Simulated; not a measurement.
The compound is OsO2 (1T sheet).

The cell holds 3 atoms: 1 Os and 2 O. Its edges and angles: a = 2.736 Å, b = 2.736 Å, c = 28.793 Å, α = 90.0°, β = 90.0°, γ = 120.0°. Vacuum lies along c.

```
Os O
1.0
     1.93463   -1.93463    0.00000
    -1.93463    0.00000   -1.93463
    16.62358   16.62358  -16.62358
Os O
1 2
Direct
  0.00000 0.00000 0.32120
  0.33333 0.66667 0.36610
  0.66667 0.33333 0.27630
```

The structure was relaxed with PBEsol. The structure was generated from a model, not taken from a measurement. The runs that relaxed it are not among those shown. The program's search for lower electronic states was switched off, so nothing shows that the state found is the lowest. Spin-orbit coupling is left out unless a run names it. PAW set soft_2, made with PBE.

A constrained-RPA run (non-magnetic PBEsol; Os t2g + anion p, bands v8 to c1, 6×6×1 mesh, medium accuracy) builds 9 functions on bands 11 eV wide, with 16.0 electrons in the window. The bare on-site interaction is 15.0 eV and the bare J 0.65 eV.

Question: What U and J survive the screening?

On the Os t2g shell, U = 5.37 eV (36 % of the bare value), U′ = 4.40 eV, J = 0.47 eV.

The parent state is non-magnetic and the interaction static (zero frequency); U depends on the window and the orbitals, so it belongs to this model alone. Spin-orbit coupling, which is strong for atoms this heavy, is left out. A window that holds the anion p bands defines a model with explicit ligands; its U belongs to that model and is not the U of DFT+U.

The run (SCF and constrained RPA, PBEsol, OsO2, 3 atoms, k-mesh 12×12×1, cutoff 420 eV, screening k-mesh 6×6×1) took 2.6 min on 4 threads of Arm Neoverse V1, shared host.

[Paths, hosts, dates, memory and timing lines, banners, echoed tables and standing remarks are left out of the program output.]

[Logs are printed without paths, hosts, clocks, repeated set-up lines and the standing remarks that a program may print on its own settings, such as how far it seeks lower states.]

[Runs of the session that timed out or met a known fault of the program may be left out.]

[Hosts, paths, dates, database ids (printed as entryN), source tags and the programs' standing remarks are cut or masked in the printed files.]
